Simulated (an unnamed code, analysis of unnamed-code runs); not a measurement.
# Migration in CsLi2Cl3 (Immm): V_Cl hop (3.8 Å), charge +1

How high is the barrier when Cl changes place in CsLi2Cl3 (Immm)? The case: V_Cl hop (3.8 Å), charge +1, in a cell of 72 host atoms with 1 Cl taken out.

Calculated with the unnamed code; plane-wave PAW DFT, PBEsol; nudged elastic band between two relaxed defect structures at fixed charge in a uniform background.

### 1. Starting point

The cell holds 71 atoms: 12 Cs, 24 Li and 35 Cl. Cell: a = 13.503 Å, b = 11.191 Å, c = 12.249 Å, α = 90.0°, β = 90.0°, γ = 66.3°. It derives from CsLi2Cl3 (space group Immm). Nearest the centre at fractional (0.208, 0.875, 0.614): Li12 at 1.60 Å, Cl19 at 1.89 Å, Cs24 at 2.94 Å, Cs1 at 2.94 Å, Cl14 at 3.23 Å, Cl37 at 3.23 Å, Li28 at 3.51 Å, Li5 at 3.51 Å. The cell carries charge +1.

The cell's shortest repeat is 11.2 Å.

### 2. Relaxation of the start point, charge +1

The ends come first: from an unrelaxed start the top is counted from too high an energy, and the barrier comes out too low. Small random displacements break the symmetry of the ideal sites, so that the defect can distort if it gains by it. The charge of +1 is set by the electron count, and a uniform background keeps the cell neutral.

Input file qp1.start/input.yaml:

```yaml
crystal:
  lattice:
    - [13.50322694, 0.0, 0.0]
    - [4.50107565, 10.24633985, 0.0]
    - [0.0, 0.0, 12.2489163]
  atoms:
    - { symbol: Cs, position: [0.0, 0.0, 0.5] }
    - { symbol: Cs, position: [0.08333333, 0.25, 0.0] }
    - { symbol: Cs, position: [0.16666667, 0.5, 0.5] }
    - { symbol: Cs, position: [0.25, 0.75, 0.0] }
    - { symbol: Li, position: [0.0, 0.0, 0.80716509] }
    - { symbol: Li, position: [0.08333333, 0.25, 0.30716509] }
    - { symbol: Li, position: [0.16666667, 0.5, 0.80716509] }
    - { symbol: Li, position: [0.25, 0.75, 0.30716509] }
    - { symbol: Li, position: [0.0, 0.0, 0.19283491] }
    - { symbol: Li, position: [0.08333333, 0.25, 0.69283491] }
    - { symbol: Li, position: [0.16666667, 0.5, 0.19283491] }
    - { symbol: Li, position: [0.25, 0.75, 0.69283491] }
    - { symbol: Cl, position: [0.0, 0.5, 0.27206984] }
    - { symbol: Cl, position: [0.08333333, 0.75, 0.77206984] }
    - { symbol: Cl, position: [0.16666667, 0.0, 0.27206984] }
    - { symbol: Cl, position: [0.25, 0.25, 0.77206984] }
    - { symbol: Cl, position: [0.0, 0.5, 0.72793016] }
    - { symbol: Cl, position: [0.08333333, 0.75, 0.22793016] }
    - { symbol: Cl, position: [0.16666667, 0.0, 0.72793016] }
    - { symbol: Cl, position: [0.25, 0.25, 0.22793016] }
    - { symbol: Cl, position: [0.0, 0.0, 0.0] }
    - { symbol: Cl, position: [0.08333333, 0.25, 0.5] }
    - { symbol: Cl, position: [0.16666667, 0.5, 0.0] }
    - { symbol: Cs, position: [0.33333333, 0.0, 0.5] }
    - { symbol: Cs, position: [0.41666667, 0.25, 0.0] }
    - { symbol: Cs, position: [0.5, 0.5, 0.5] }
    - { symbol: Cs, position: [0.58333333, 0.75, 0.0] }
    - { symbol: Li, position: [0.33333333, 0.0, 0.80716509] }
    - { symbol: Li, position: [0.41666667, 0.25, 0.30716509] }
    - { symbol: Li, position: [0.5, 0.5, 0.80716509] }
    - { symbol: Li, position: [0.58333333, 0.75, 0.30716509] }
    - { symbol: Li, position: [0.33333333, 0.0, 0.19283491] }
    - { symbol: Li, position: [0.41666667, 0.25, 0.69283491] }
    - { symbol: Li, position: [0.5, 0.5, 0.19283491] }
    - { symbol: Li, position: [0.58333333, 0.75, 0.69283491] }
    - { symbol: Cl, position: [0.33333333, 0.5, 0.27206984] }
    - { symbol: Cl, position: [0.41666667, 0.75, 0.77206984] }
    - { symbol: Cl, position: [0.5, 0.0, 0.27206984] }
    - { symbol: Cl, position: [0.58333333, 0.25, 0.77206984] }
    - { symbol: Cl, position: [0.33333333, 0.5, 0.72793016] }
    - { symbol: Cl, position: [0.41666667, 0.75, 0.22793016] }
    - { symbol: Cl, position: [0.5, 0.0, 0.72793016] }
    - { symbol: Cl, position: [0.58333333, 0.25, 0.22793016] }
    - { symbol: Cl, position: [0.33333333, 0.0, 0.0] }
    - { symbol: Cl, position: [0.41666667, 0.25, 0.5] }
    - { symbol: Cl, position: [0.5, 0.5, 0.0] }
    - { symbol: Cl, position: [0.58333333, 0.75, 0.5] }
    - { symbol: Cs, position: [0.66666667, 0.0, 0.5] }
    - { symbol: Cs, position: [0.75, 0.25, 0.0] }
    - { symbol: Cs, position: [0.83333333, 0.5, 0.5] }
    - { symbol: Cs, position: [0.91666667, 0.75, 0.0] }
    - { symbol: Li, position: [0.66666667, 0.0, 0.80716509] }
    - { symbol: Li, position: [0.75, 0.25, 0.30716509] }
    - { symbol: Li, position: [0.83333333, 0.5, 0.80716509] }
    - { symbol: Li, position: [0.91666667, 0.75, 0.30716509] }
    - { symbol: Li, position: [0.66666667, 0.0, 0.19283491] }
    - { symbol: Li, position: [0.75, 0.25, 0.69283491] }
    - { symbol: Li, position: [0.83333333, 0.5, 0.19283491] }
    - { symbol: Li, position: [0.91666667, 0.75, 0.69283491] }
    - { symbol: Cl, position: [0.66666667, 0.5, 0.27206984] }
    - { symbol: Cl, position: [0.75, 0.75, 0.77206984] }
    - { symbol: Cl, position: [0.83333333, 0.0, 0.27206984] }
    - { symbol: Cl, position: [0.91666667, 0.25, 0.77206984] }
    - { symbol: Cl, position: [0.66666667, 0.5, 0.72793016] }
    - { symbol: Cl, position: [0.75, 0.75, 0.22793016] }
    - { symbol: Cl, position: [0.83333333, 0.0, 0.72793016] }
    - { symbol: Cl, position: [0.91666667, 0.25, 0.22793016] }
    - { symbol: Cl, position: [0.66666667, 0.0, 0.0] }
    - { symbol: Cl, position: [0.75, 0.25, 0.5] }
    - { symbol: Cl, position: [0.83333333, 0.5, 0.0] }
    - { symbol: Cl, position: [0.91666667, 0.75, 0.5] }
total_charge: 1
basis:
  ecutwfc: 420
  xc_grid: 2
hamiltonian:
  xc: pbesol
kpoints:
  mp_grid: { grid: [1, 1, 1], shift: [0.25, 0.25, 0.25] }
scf:
  occupations: { method: fixed }
  max_iter: 150
output:
  forces: true
relax:
  f_tol: 0.02
  max_steps: 70
  random_displacement: { amplitude: 0.03, seed: 8994 }
```

On the command line:

```
> dft run input.yaml --threads 32 --pin off --max-ram 84787MiB --backend cuda --events-out ev --progress --plain --runs-dir out --max-vram 78GiB
```

Output:

```text
[...]
Engine: dft, aarch64-unknown-linux-gnu
[...]
Pseudopotential: Cs, paw, valence charge 9, recommended cutoff 420 eV (normal), Cs.paw
Pseudopotential: Li, paw, valence charge 3, recommended cutoff 420 eV (normal), Li.paw
Pseudopotential: Cl, paw, valence charge 7, recommended cutoff 420 eV (normal), Cl.paw
Functional definition: PBEsol
[...]
Crystal: 71 atoms, lattice volume = 1694.744 Å³
Basis set: ecut = 420 eV, 33169 PW (Γ), exchange–correlation on 192×150×180 points (8 copies of the dense FFT grid, shifted against one another)
Bands: 283, of which v1, the nominal top of the filled ones, is band 212 counted from 1 (211 counted from 0)
[...]
k-points: 1
[...]
automatic band count: iteration 3 solves 275 bands in place of 283: the levels show a gap, and the empty bands left out lie too high to hold charge; the band table lists the bands solved (type scf.n_e [...]
[...]
SCF iter   7: F=-109166.316132 eV  HF=-109166.316132 eV  |F-HF|=2.52e-7  |Δ(HF+E_count)|=   3.16e-6  Δρ=2.53e-6  dr2=1.60e-7  ethr=3.77e-10  ⟨swp⟩=2.0  Hψ=716  notcnv=0
SCF 1 converged in 7 iterations: F = -109166.316132 eV  dr2 = 1.60e-7
[...]
relax step   1: F+E_penalty+E_count = -109166.31613189 eV  Δ(F+E_penalty+E_count) = +0.000e0 eV  max|allowed force component| = 8.460e-1 eV/Å  Δτ_max = 0.0000 Å  (7 SCF iters, dr2 threshold 1.00e-5 eV [...]
[...]
SCF iter   1: F=—  HF=-109166.815449 eV  |F-HF|=—  |Δ(HF+E_count)|=         —  Δρ=3.09e-3  dr2=2.33e-1  ethr=4.70e-5  ⟨swp⟩=3.0  Hψ=765  notcnv=0  defer=61
[...]
SCF 5 converged in 6 iterations: F = -109166.935359 eV  dr2 = 5.86e-8
relax step   5: F+E_penalty+E_count = -109166.93535948 eV  Δ(F+E_penalty+E_count) = -1.636e-2 eV  max|allowed force component| = 1.753e-2 eV/Å  Δτ_max = 0.0628 Å  (6 SCF iters, accepted)
SCF converged after 6 iterations
[...]
```

Elapsed: 3.4 s, on 1 × NVIDIA GB200 with 32 threads of Arm Neoverse V2, shared host; peak memory 1.4 GiB; 13 s of CPU time.

Relaxation path:

```csv
step,energy less that of the first step (eV),largest force component (eV/Å)
1,0.0000,0.8460
2,-0.4633,0.3596
3,-0.5880,0.0575
4,-0.6029,0.0755
5,-0.6192,0.0175
```

The atoms that moved most (Å, from the sites as typed, ahead of the random displacement, the mean shift of all atoms taken out):

```csv
atom,dx,dy,dz,length
Li12,0.003,-0.006,0.399,0.399
Li8,-0.001,-0.002,-0.397,0.397
Cl15,0.020,-0.140,0.166,0.218
Cl19,0.023,-0.139,-0.163,0.216
Cl36,-0.022,0.134,0.162,0.211
Cl40,-0.019,0.131,-0.161,0.208
Cs1,-0.068,0.105,0.003,0.125
Cs26,0.068,-0.100,0.000,0.121
```

Neighbours of Cl19 at the end:

```csv
atom,distance (Å)
Li12,2.432
Li28,2.498
Li5,2.544
Li10,2.814
Cl14,3.414
Cl37,3.416
Cs24,3.495
Cs1,3.527
Cl63,3.534
Cl16,3.563
```

Numbers from this step:

| Property | Result |
| --- | --- |
| free energy | -109166.9354 eV |
| r.m.s. move of the farther half of the atoms | 0.03551 Å |
| largest move from the ideal geometry of this structure, a common shift of the far atoms taken out | 0.3998 Å |

The relaxation gained 0.619 eV and ended with a largest force component of 0.018 eV/Å.

### 3. Relaxation of the end point, charge +1

The end point is relaxed in the same cell and settings, so that the two energies compare. Atoms more than 3.2 Å from the middle of the hop start where the first relaxation left them, the nearer ones on or close to their ideal places, with small random displacements.

Input file qp1.end/input.yaml:

```yaml
crystal:
  lattice:
    - [13.50322694, 0.0, 0.0]
    - [4.50107565, 10.24633985, 0.0]
    - [0.0, 0.0, 12.2489163]
  atoms:
    - { symbol: Cs, position: [0.0, 0.0, 0.5] }
    - { symbol: Cs, position: [0.0819393, 0.25536664, -0.00015384] }
[... 2 atom lines left out ...]
    - { symbol: Li, position: [-0.00070477, 0.00272582, 0.80713403] }
[... 4 atom lines left out ...]
    - { symbol: Li, position: [0.08032742, 0.25993114, 0.69144993] }
[... 1 atom line left out ...]
    - { symbol: Li, position: [0.25, 0.75, 0.69283491] }
[... 1 atom line left out ...]
    - { symbol: Cl, position: [0.08050732, 0.7521362, 0.77627912] }
    - { symbol: Cl, position: [0.17259644, -0.01328904, 0.28549172] }
[... 3 atom lines left out ...]
    - { symbol: Cl, position: [0.25, -0.25, 0.5] }
[... 2 atom lines left out ...]
    - { symbol: Cl, position: [0.0822452, 0.25104472, 0.49987162] }
[... 1 atom line left out ...]
    - { symbol: Cs, position: [0.33333333, 0.0, 0.5] }
[... 3 atom lines left out ...]
    - { symbol: Li, position: [0.33304459, 0.00013034, 0.80678387] }
[... 8 atom lines left out ...]
    - { symbol: Cl, position: [0.41978178, 0.74803212, 0.77662424] }
[... 2 atom lines left out ...]
    - { symbol: Cl, position: [0.32759163, 0.51307551, 0.71469216] }
[... 30 atom lines left out ...]
    - { symbol: Cl, position: [0.92239493, 0.75158102, 0.49988678] }
total_charge: 1
basis:
  ecutwfc: 420
  xc_grid: 2
hamiltonian:
  xc: pbesol
kpoints:
  mp_grid: { grid: [1, 1, 1], shift: [0.25, 0.25, 0.25] }
scf:
  occupations: { method: fixed }
  max_iter: 150
output:
  forces: true
relax:
  f_tol: 0.02
  max_steps: 70
  random_displacement: { amplitude: 0.01, seed: 8994 }
```

Output:

```text
[...]
Crystal: 71 atoms, lattice volume = 1694.744 Å³
Basis set: ecut = 420 eV, 33169 PW (Γ), exchange–correlation on 192×150×180 points (8 copies of the dense FFT grid, shifted against one another)
Bands: 283, of which v1, the nominal top of the filled ones, is band 212 counted from 1 (211 counted from 0)
[...]
k-points: 1
[...]
SCF iter   3: F=—  HF=-109166.069648 eV  |F-HF|=—  |Δ(HF+E_count)|=   4.81e-3  Δρ=3.47e-4  dr2=7.82e-3  ethr=1.57e-5  ⟨swp⟩=4.0  Hψ=437  notcnv=0  defer=61
[...]
SCF 1 converged in 7 iterations: F = -109166.077845 eV  dr2 = 2.14e-7
[...]
relax step   1: F+E_penalty+E_count = -109166.07784545 eV  Δ(F+E_penalty+E_count) = +0.000e0 eV  max|allowed force component| = 7.963e-1 eV/Å  Δτ_max = 0.0000 Å  (7 SCF iters, dr2 threshold 1.00e-5 eV [...]
[...]
SCF 6 converged in 6 iterations: F = -109167.379453 eV  dr2 = 1.22e-8
relax step   6: F+E_penalty+E_count = -109167.37945288 eV  Δ(F+E_penalty+E_count) = -3.712e-3 eV  max|allowed force component| = 8.257e-3 eV/Å  Δτ_max = 0.0256 Å  (6 SCF iters, accepted)
SCF converged after 6 iterations
[...]
```

Wall time 4.2 s (1 × NVIDIA GB200 with 32 threads); peak memory 1.4 GiB; 17 s of CPU time.

Step by step:

```csv
step,energy less that of the first step (eV),largest force component (eV/Å)
1,0.0000,0.7963
2,-0.8846,0.4572
3,-1.2219,0.1327
4,-1.2799,0.0606
5,-1.2979,0.0288
6,-1.3016,0.0083
```

The atoms that moved most (Å, from the sites as typed, ahead of the random displacement):

```csv
atom,dx,dy,dz,length
Cl14,0.251,0.446,-0.237,0.564
Cl37,-0.198,0.267,-0.201,0.388
Li7,-0.017,-0.378,0.044,0.381
Li8,-0.002,0.011,0.375,0.375
Li12,-0.021,-0.341,-0.098,0.356
Li5,-0.317,0.074,0.098,0.340
Li28,0.307,-0.042,0.107,0.327
Cl16,-0.185,-0.265,-0.028,0.324
```

Neighbours of Cl19 at the end:

```csv
atom,distance (Å)
Li12,2.311
Li8,2.367
Cs24,3.411
Cs3,3.420
Cs1,3.428
Cs26,3.428
Cl15,3.758
Cl14,3.790
Cl36,3.813
Cl37,3.826
```

Numbers from this step:

| Quantity | Value |
| --- | --- |
| free energy | -109167.3795 eV |
| r.m.s. move of the farther half of the atoms | 0.06016 Å |
| largest move from the ideal geometry of this structure, a common shift of the far atoms taken out | 0.5533 Å |

The relaxation gained 1.302 eV and ended with a largest force component of 0.0083 eV/Å. The end lies 0.444 eV below the start.

(Part 1 of 2 ends here.)

[Logs are printed without paths, hosts, clocks, repeated set-up lines and the standing remarks that a program may print on its own settings, such as how far it seeks lower states.]

[Hosts, paths, dates, database ids (printed as entryN), source tags and the programs' standing remarks are cut or masked in the printed files.]
